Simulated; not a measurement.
# Computing U for Tb in TbTe in a distorted rock-salt structure

Aim: a Hubbard U for Tb in TbTe in a distorted rock-salt structure from linear response.

Main program and level: unnamed code; functionals named at each step; plane waves, U on orthogonalised atomic orbitals unless named otherwise, collinear spin, no spin–orbit coupling.

In doubt: a part-filled 4f shell, where there is one, can sit in one of many states, so energies may not be the lowest and differences between runs may mislead; derivatives with an open 4f shell can jump between states (in some of the runs), which bears on forces and vibrations.

## Step 1: The structure

Symmetry: R-3m, No. 166, trigonal system. The conventional cell has a = 4.328 Å, b = 4.328 Å, c = 10.516 Å, α = 90.00°, β = 90.00°, γ = 120.00°. Nearest to Tb lie 6 Te at 3.05 Å. Nearest to Te lie 6 Tb at 3.05 Å. rocksalt prototype, lattice guessed from radii. Farther neighbours and most contacts between anions are not listed.

This cell was built for the study (rocksalt prototype, lattice guessed from radii), not taken from an experiment; the compound need not form in this structure.

Open 4f shells have many stationary orbital fillings and no spin–orbit coupling acts here, so energy differences of a few meV can stem from the filling and not from the order.

The cell was relaxed beforehand under PBEsol with U = 7.2 eV on Tb f, ortho-atomic projectors, from parallel moments.

## Step 2: The magnetic state

The response depends on the magnetic state, so a state is chosen first, with a typed U.

3 starts were run under PBE with U = 6.12 eV on Tb f, ortho-atomic projectors; the lowest per atom is taken, and its run is shown. Energies are taken at zero occupation width.

input.yaml

```yaml
crystal:
  lattice:
    - [-0.016631819, 3.043948048, 3.043948048]
    - [3.043948048, -0.016631819, 3.043948048]
    - [6.087896096, 6.087896096, -0.033263638]
  atoms:
    - { symbol: Tb, position: [0.0, 0.0, 0.0], spin: 6.0 }
    - { symbol: Tb, position: [0.0, 0.0, 0.5], spin: -6.0 }
    - { symbol: Te, position: [0.5, 0.5, 0.25] }
    - { symbol: Te, position: [0.5, 0.5, 0.75] }
magnetization:
  spin_polarized: true
kpoints:
  mp_grid: { grid: [7, 7, 4] }
hamiltonian:
  xc: pbe
  hubbard:
    sites: [{ species: Tb, l: f, u_eff: 6.12 }]
    projectors: ortho-atomic
scf:
  occupations: { method: fermi_dirac, width: 0.05 }
output:
  eigenvalues: true
```

On the command line:

```
dft run input.yaml --threads 4 --pin off --max-ram 8192MiB --backend cpu --events-out ev --progress --plain --runs-dir out
```

Numbers of over 12 decimals in the logs are rounded to 6 here.

Output:

```text
Engine: dft, aarch64-unknown-linux-gnu
Pseudopotentials: kind: paw
Pseudopotential: Tb, paw, valence charge 19, recommended cutoff 420 eV (normal), Tb.paw
Pseudopotential: Te, paw, valence charge 16, recommended cutoff 420 eV (normal), Te.paw
Functional definition: PBE
  parameter kappa = 0.804
  parameter beta = 0.066725
  exchange = pbe_x(kappa = kappa, mu = beta*pi^2/3)
  correlation = pbe_c(beta = beta)
Crystal: 4 atoms, lattice volume = 113.741 Å³
Basis set: ecut = 420 eV, 2207 PW (Γ)
Bands: 50, of which v1, the nominal top of the filled ones, is band 35 counted from 1 (34 counted from 0)
Symmetry: 4 space group operations
Space group: C2/m (ITA 12), of the structure as read, at distance tolerance 4.8e-5 Å
Magnetic group: BNS 12.63 (UNI 70), of the structure as read, at distance tolerance 4.8e-5 Å
k-points: 60 of 196
Non-local potential: Tb, projectors of the file, l = 0: 3, l = 1: 2, l = 2: 2, l = 3: 3
Non-local potential: Te, projectors of the file, l = 0: 2, l = 1: 2, l = 2: 2, l = 3: 2
PAW form: soft (Blöchl's): semilocal exchange-correlation on the pseudo side does not see the compensation charge
PAW one-centre angular grid: Tb, 590 points (default); XC on 64 Gauss nodes
PAW one-centre angular grid: Te, 590 points (default); XC on 64 Gauss nodes
Initial density: superposition of atomic densities (chi_scale 0.1, normalization cell)
Starting magnetic order: antiferromagnet; a translation exchanges its spin sublattices: spin-degenerate at every k-point
Initial wavefunctions: pseudopotential atomic-orbital guess
Functional: x = pbe(κ = 0.804, μ = 0.219515), c = pbe(β = 0.066725)
[...]
Magnetization: 0.0000 μB (35.0000 up, 35.0000 down)
Absolute magnetization: 12.8753 μB (∫|ρ↑−ρ↓|, with the PAW one-centre terms)
Spin contamination: 6.1687 ħ² per cell (⟨S²⟩ above its minimum at these occupations)
Per-site moments (μB) at R_I (Å): [(6.181688, 1.259068), (-6.181667, 1.259068), (1.9123825000329785e-6, 1.259068), (1.9123824999636027e-6, 1.259068)]
Free energy (F): -33851.744986 eV
Harris-Foulkes:  -33851.744986 eV  (|F-HF|=8.95e-10)
Internal energy: -33851.724260 eV  (E = F + TS)
E sigma→0 (E₀):  -33851.734623 eV
Entropy (-TS):   -0.020726 eV (-5.182 meV/atom)
Fermi energy:    13.808780 eV
--- Per-component energies (eV) ---
  E_band       = -507.278169
  E_kinetic    = 1080.820610
  E_local      = -7716.424650  (includes V_loc(G=0)·N_el)
  E_nonlocal   = 684.425981
  E_hartree    = 3714.321639
  E_xc         = -635.022620
  E_vxc        = -628.895465  (∫ρ·V_xc dr)
  E_hubbard    = 0.292435  (on-site DFT+U / exact-exchange correction)
  E_vhub       = -48.560290  (the Hubbard potential's part of the band-sum identity)
  E_paw        = -22744.316036  (= ΣΔE_a)
  E_vpaw       = -1307.284472  (= ΣTr[D̂ρ^β])
  E_aug_tail   = -0.000422  (compensation charges beyond the density's cutoff)
  E_ewald      = -8235.821196
  E_smearing   = -0.020726  (= −TS)
  E_closure    = 0.000000  (closes the sum)
  Σ components = -33851.744986   (vs F -33851.744986, Δ=0.00e0)
--- Band table (eV; the first three rows and the last of 120) ---
  k-point 0 ↑: bands = [... 31 lower, 11.6877, 11.6931, 11.9551, 13.4770, 13.4858, 13.6072, 14.2599, 14.2680, ... 11 higher]
  k-point 1 ↑: bands = [... 31 lower, 10.6836, 11.1467, 11.3146, 13.6818, 13.7112, 13.8292, 14.6592, 14.7366, ... 11 higher]
  k-point 2 ↑: bands = [... 31 lower, 10.4117, 10.4438, 10.4934, 13.7519, 14.0206, 14.1454, 14.4116, 14.8024, ... 11 higher]
  k-point 59 ↓: bands = [... 31 lower, 9.5415, 9.7648, 9.8077, 13.7248, 14.3158, 14.7705, 14.8057, 14.8920, ... 11 higher]
Occupation matrices written to <dir>
[key lines of the parts left out:]
SCF converged after 15 iterations (7 of them in the search for the orbital order of the open f shells)
```

Elapsed: 50 s, on 4 threads of Arm Neoverse V1, shared host; peak memory 0.83 GiB.

| start | atoms | final state | energy (meV an atom) |
| --- | --- | --- | --- |
| parallel + | 2 | ferromagnetic | 7.9 |
| compensated q=(0,1/2,1/2) +− | 4 | antiferromagnetic | 6.2 |
| compensated q=(0,0,1/2) +− | 4 | antiferromagnetic | 0.0 |

Spin moment in the sphere by atom:

| atom | spin moment in the sphere (μB) |
| --- | --- |
| Tb1 | 6.18 |
| Tb2 | -6.18 |
| Te3 | 0.00 |
| Te4 | 0.00 |

Spin density of the compensated q=(0,1/2,1/2) +− start:

Spin density in the ac plane at fractional y = 0.000, with atoms of Tb and Te within 0.2 Å of it.

Values in e/Å³, 24 rows by 14 columns, each cell a mean:
```
12  9  2  0  0  0  0  0  0  0  0  0  1  5
 3  4  2  0  0  0  0  0  0  0  0  0  0  1
 0  1  1  0  0  0  0  0  0  0  0  0  0  0
 0  0  0  0  0  0  0  0  0  0  0  0  0  0
 0  0  0  0  0  0  0  0  0  0  0  0  0  0
 0  0  0  0  0  0  0  0  0  0  0  0  0  0
 0  0  0  0  0  0  0  0  0  0  0  0  0  0
 0  0  0  0  0  0  0  0  0  0  0  0  0  0
 0  0  0  0  0  0  0  0  0  0  0  0  0  0
 0  0  0  0  0  0  0  0  0  0  0  0  0  0
 0  0  0  0  0  0  0  0  0  0  0  0  0  0
 0  0  0  0  0  0  0  0  0  0  0  0  0  0
 0  0  0  0  0  0  0  0  0  0  0  0  0  0
 0  0  0  0  0  0  0  0  0  0  0  0  0  0
 0  0  0  0  0  0  0  0  0  0  0  0  0  0
 0  0  0  0  0  0  0  0  0  0  0  0  0  0
 0  0  0  0  0  0  0  0  0  0  0  0  0  0
 0  0  0  0  0  0  0  0  0  0  0  0  0  0
 0  0  0  0  0  0  0  0  0  0  0  0  0  0
 0  0  0  0  0  0  0  0  0  0  0  0  0  0
 0  0  0  0  0  0  0  0  0  0  0  0  0  0
 1  0  0  0  0  0  0  0  0  0  0  1  2  2
 6  2  0  0  0  0  0  0  0  0  0  1  4  9
15  7  1  0  0  0  0  0  0  0  0  0  4 12
```
Columns run along a (4.3 Å), rows up along c (7.4 Å). Atoms in or near the plane, at fractional coordinates: Tb at (0.00, 0.00), Te at (0.50, 0.50).

## Step 3: PBE

A run without U, to see what the plain functional makes of this start.

input.yaml, the sections that differ from step 2:

```yaml
crystal:
  lattice:
    - [-0.016631819, 3.043948048, 3.043948048]
    - [3.043948048, -0.016631819, 3.043948048]
    - [6.087896096, 6.087896096, -0.033263638]
  atoms:
    - { symbol: Tb, position: [0.0, 0.0, 0.0], spin: 6.8 }
    - { symbol: Tb, position: [0.0, 0.0, 0.5], spin: -6.8 }
    - { symbol: Te, position: [0.5, 0.5, 0.25] }
    - { symbol: Te, position: [0.5, 0.5, 0.75] }
kpoints:
  mp_grid: { grid: [8, 8, 4] }
hamiltonian:
  xc: pbe
# magnetization, scf, output: as in step 2
```

Output:

```text
Warning: where an SCF of this run starts from atoms to list the orders of its open shells, Tb (site 0, from 0) starts with 5.55 μB on its 4f shell and 0.55 μB on its 5d shell, in the place of the 6.80 μB that the deck gives it: its open shells can hold no more by Hund's first rule. To start from spheres of the given moment, type scf.initial_density.shell_occupations: []
[...]
Crystal: 4 atoms, lattice volume = 113.741 Å³
Basis set: ecut = 420 eV, 2207 PW (Γ)
Bands: 51, of which v1, the nominal top of the filled ones, is band 35 counted from 1 (34 counted from 0)
Symmetry: 4 space group operations
[...]
k-points: 78 of 256
[...]
Starting moments: Σ|m| = 13.6 μB on 2 of 4 sites
[...]
SCF iter   1: F=—  HF=-33853.290403 eV  |F-HF|=—  |Δ(HF+E_count)|=         —  Δρ=1.53e-2 (↑1.53e-2 ↓1.53e-2)  dr2=5.41e-1  dr2_m=1.12e-1  M=0.000 μB ∫|m|=11.660 μB  β_m=0.30  ethr=3.10e-3  ⟨swp⟩=6.2  Hψ=33822  notcnv=0  defer=2
[...]
SCF iter   5: F=—  HF=-33852.814886 eV  |F-HF|=—  |Δ(HF+E_count)|=         —  Δρ=9.03e-3 (↑9.03e-3 ↓9.03e-3)  dr2=3.34e-2  dr2_m=4.25e-2  M=0.000 μB ∫|m|=11.609 μB  β_m=0.76  ethr=7.40e-6  ⟨swp⟩=2.0  Hψ=15275  notcnv=0  defer=316
[...]
iteration 5: the lowest order of the open f orbitals that was found in this iteration's bands is taken; the next order that was found lies 3 meV over it there
[...]
SCF 2 converged in 7 iterations: F = -33853.106256 eV  dr2 = 2.08e-8
[...]
SCF 3 converged in 2 iterations: F = -33853.106256 eV  dr2 = 5.63e-8
[...]
an SCF along what the orbitals of the run's state read of its open shells (or to have them read: on a GPU, or by another smearing), with 2 of the crystal's symmetry operations given up (132 k-points in place of 78), reached no lower state that the run goes on to. This is no proof of a minimum
SCF converged after 2 iterations
Stability not told: the SCF's own minimisation came to no verdict on its close; the lowest value that the minimisation read is 8.2e-3 (residual 1.8e-2): no lower mode is shown, and none is ruled out
Magnetization: -0.0000 μB (35.0000 up, 35.0000 down)
Absolute magnetization: 11.5574 μB (∫|ρ↑−ρ↓|, with the PAW one-centre terms)
[...]
Per-site moments (μB) at R_I (Å): [(5.655090, 1.259068), (-5.655118, 1.259068), (1.5973091814985505e-8, 1.259068), (1.597309182311493e-8, 1.259068)]
Free energy (F): -33853.106256 eV
[...]
Internal energy: -33853.016953 eV  (E = F + TS)
E sigma→0 (E₀):  -33853.061604 eV
Entropy (-TS):   -0.089303 eV (-22.326 meV/atom)
Fermi energy:    13.476453 eV
[...]
--- Band table (eV; the first three rows and the last of 264) ---
  k-point 0 ↑: bands = [... 31 lower, 11.6512, 11.6552, 13.5576, 13.6880, 13.7128, 13.7399, 13.7702, 13.8101, ... 12 higher]
  k-point 1 ↑: bands = [... 31 lower, 11.1888, 11.2384, 13.3370, 13.5562, 13.6453, 13.7418, 13.9571, 14.0176, ... 12 higher]
  k-point 2 ↑: bands = [... 31 lower, 10.6489, 10.7506, 13.2598, 13.5183, 13.6157, 13.7357, 14.0223, 14.0764, ... 12 higher]
  k-point 131 ↓: bands = [... 31 lower, 10.1266, 10.4705, 13.1929, 13.3276, 13.6236, 13.7574, 13.8324, 13.8835, ... 12 higher]
```

Wall time 8.2 min (4 threads); peak memory 3.9 GiB.

Numbers from this step:

```
magnetization  : 0 μB
final state    : antiferromagnetic
largest moment : 5.655 μB
```

## Step 4: PBE, one cell

The cheapest recipe shifts the site in the one cell.

input.yaml, as its differences from that of step 3:

```diff
@@ -13,5 +13,8 @@
 kpoints:
-  mp_grid: { grid: [8, 8, 4] }
+  mp_grid: { grid: [5, 5, 3] }
 hamiltonian:
   xc: pbe
+  hubbard:
+    sites: [{ species: Tb, l: f, u_eff: linear-response }]
+    projectors: ortho-atomic
 scf:
```

Output:

```text
[...]
davidson cushion auto → off  (block headroom 16 ≥ Hubbard manifold empty extent 6; pin scf.eigensolver.cushion to override)
LR-U cycle 1: input U_eff = [0.000, 0.000] eV
Crystal: 4 atoms, lattice volume = 113.741 Å³
Basis set: ecut = 420 eV, 2207 PW (Γ)
Bands: 51, of which v1, the nominal top of the filled ones, is band 35 counted from 1 (34 counted from 0)
Symmetry: 4 space group operations
[...]
k-points: 24 of 75
[...]
Starting moments: Σ|m| = 13.6 μB on 2 of 4 sites
[...]
SCF iter  15: F=—  HF=-33853.080420 eV  |F-HF|=—  |Δ(HF+E_count)|=   2.20e-3  Δρ=7.05e-4 (↑7.05e-4 ↓7.05e-4)  dr2=1.48e-4  dr2_m=4.12e-4  M=0.000 μB ∫|m|=11.537 μB  β_m=0.30  ethr=1.75e-7  ⟨swp⟩=4.1  Hψ=2415  notcnv=0  defer=2
[...]
spin-set hold released at iteration 15 (site moments contracting): the magnetisation degrees of freedom join the quasi-Newton model from the next iteration; the mixer history was flushed
SCF iter  16: F=—  HF=-33853.081563 eV  |F-HF|=—  |Δ(HF+E_count)|=   1.14e-3  Δρ=4.52e-4 (↑4.52e-4 ↓4.52e-4)  dr2=4.30e-5  dr2_m=1.81e-4  M=0.000 μB ∫|m|=11.538 μB  β_m=0.60  ethr=1.75e-7  ⟨swp⟩=3.2  Hψ=2391  notcnv=0
[...]
SCF iter  53: F=-33853.083649 eV  HF=-33853.083649 eV  |F-HF|=0.00e0  |Δ(HF+E_count)|=  7.28e-12  Δρ=4.78e-8 (↑4.78e-8 ↓4.78e-8)  dr2=4.74e-12  dr2_m=9.94e-13  M=0.000 μB ∫|m|=11.536 μB  ethr=1.00e-12  ⟨swp⟩=2.0  Hψ=2116  notcnv=0
SCF 1 converged in 53 iterations: F = -33853.083649 eV  dr2 = 4.74e-12
[...]
eigensolver tolerance schedule: the retry pair's looser diagonalisation over-reported the residual by 0.23 of it (diagonalisation noise at 0.23 of the residual, at the tolerance the schedule requests for it); recorded, not acted on — ethr = c·dr2/N_el stays at c = 1.0e-1
[...]
SCF 2 converged in 43 iterations: F = -33852.978073 eV  dr2 = 1.02e-13
[...]
SCF 3 converged in 43 iterations: F = -33853.189252 eV  dr2 = 7.10e-13
LR-U cycle 1: largest |computed − input| of the U and V asked for = 5.5062 eV
LR-U result after 1 cycle(s), on one cell, whose images are shifted too, at d_alpha = 0.0125 eV:
  orbit [0]: n₀ = 8.4472, χ₀ = -4.8639 eV⁻¹, χ = -0.1738 eV⁻¹, U = 5.506 eV, projected Ū = 5.506 eV over the magnetic orbit of site 0 (written back: yes)
[...]
Signs of the perturbation — the screened responses to the two lie 0.01 % off their mean on orbit [0]
[...]
SCF 4 converged in 18 iterations: F = -33851.807525 eV  dr2 = 2.70e-8
Symmetry: 2 space group operations
k-points: 38 of 75
[...]
SCF converged after 18 iterations
Magnetization: 0.0000 μB (35.0000 up, 35.0000 down)
Absolute magnetization: 12.8109 μB (∫|ρ↑−ρ↓|, with the PAW one-centre terms)
[...]
Per-site moments (μB) at R_I (Å): [(6.161328, 1.259068), (-6.161328, 1.259068), (-1.8370921612826313e-17, 1.259068), (3.790277174522768e-18, 1.259068)]
Free energy (F): -33851.807525 eV
[...]
Internal energy: -33851.789479 eV  (E = F + TS)
E sigma→0 (E₀):  -33851.798502 eV
Entropy (-TS):   -0.018047 eV (-4.512 meV/atom)
Fermi energy:    13.767650 eV
[...]
--- Band table (eV; the first three rows and the last of 48) ---
  k-point 0 ↑: bands = [... 31 lower, 11.6808, 11.7185, 11.9331, 13.4811, 13.5265, 13.5668, 14.2606, 14.2676, ... 12 higher]
  k-point 1 ↑: bands = [... 31 lower, 10.3461, 10.8691, 10.9079, 13.8059, 13.8294, 13.8649, 14.4838, 14.5264, ... 12 higher]
  k-point 2 ↑: bands = [... 31 lower, 9.9295, 10.6648, 10.7706, 13.6667, 13.9713, 14.1075, 14.3533, 14.5076, ... 12 higher]
  k-point 23 ↓: bands = [... 31 lower, 9.5742, 9.7074, 9.7579, 13.7187, 14.4860, 14.5264, 14.6090, 14.7221, ... 12 higher]
Occupation matrices written to <dir>
```

Run time: 2.1 min. Hardware: 4 threads; peak memory 1.5 GiB; 8 min of CPU time.

The response of each shell:

| site | electrons | χ₀ (1/eV) | χ (1/eV) | U (eV) |
| --- | --- | --- | --- | --- |
| Tb1 | 8.447 | -4.864 | -0.1738 | 5.51 |
| Tb2 | 8.447 | -4.864 | -0.1738 | 5.51 |

For Tb1 the on-site elements alone give 1/χ₀ − 1/χ = 5.55 eV, the inverses of the full matrices 4.85 eV, and the program reports 5.51 eV, after an interpolation towards a dense mesh that it makes on unshifted meshes and on single cells of several shells. The state, moments and gap printed next belong to the closing SCF at this U.

This step gave:

```yaml
magnetization: 0 μB
final_state: antiferromagnetic
largest_moment: 6.161 μB
```

U on Tb is 5.51 eV. All images of the site are shifted together here, so the value is not converged.

The run warns that the state on which the response was measured is in doubt.

## Step 5: PBE, one cell

This input is changed on purpose, to see how the response run answers a poor choice.

input.yaml, as its differences from that of step 4:

```diff
@@ -13,3 +13,3 @@
 kpoints:
-  mp_grid: { grid: [5, 5, 3] }
+  mp_grid: { grid: [7, 7, 4] }
 hamiltonian:
@@ -19,4 +19,6 @@
     projectors: ortho-atomic
+    lr: { max_cycles: 5 }
 scf:
   occupations: { method: fermi_dirac, width: 0.05 }
+  max_iter: 100
 output:
```

Output:

```text
Error: inconsistent input (hamiltonian.hubbard.lr, hamiltonian.hubbard.sites[].u_eff, hamiltonian.hubbard.v[].v): tol/max_cycles/mixing control the self-consistent fixed-point loop, which the one-shot `linear-response` keyword does not run (on `qmesh` it reads tol unless dr2_threshold is set) — spell `self-consistent` on the computed `u_eff:` / `v:` or unset them
```

The job ended after 0.06 s (4 threads; peak memory 0.081 GiB).

The input was rejected at the start.

The program's message: “Error: inconsistent input (hamiltonian.hubbard.lr, hamiltonian.hubbard.sites[].u_eff, hamiltonian.hubbard.v[].v): tol/max_cycles/mixing control the self-consistent fixed-point loop, which the one-shot …”

The fault put into the input: cycles asked of a one-shot U.

(Part 1 of 2 ends here.)

[Logs and program files are shortened in this print: banners, set-up blocks, solver, clock and traceback lines can be left out without a mark of their own.]

[Logs are printed without paths, hosts, clocks, repeated set-up lines and the standing remarks that a program may print on its own settings, such as how far it seeks lower states.]

[Hosts, paths, dates, database ids (printed as entryN), source tags and the programs' standing remarks are cut or masked in the printed files.]

[Where a cell is said to come from a database of computed structures, the database is the Materials Project.]
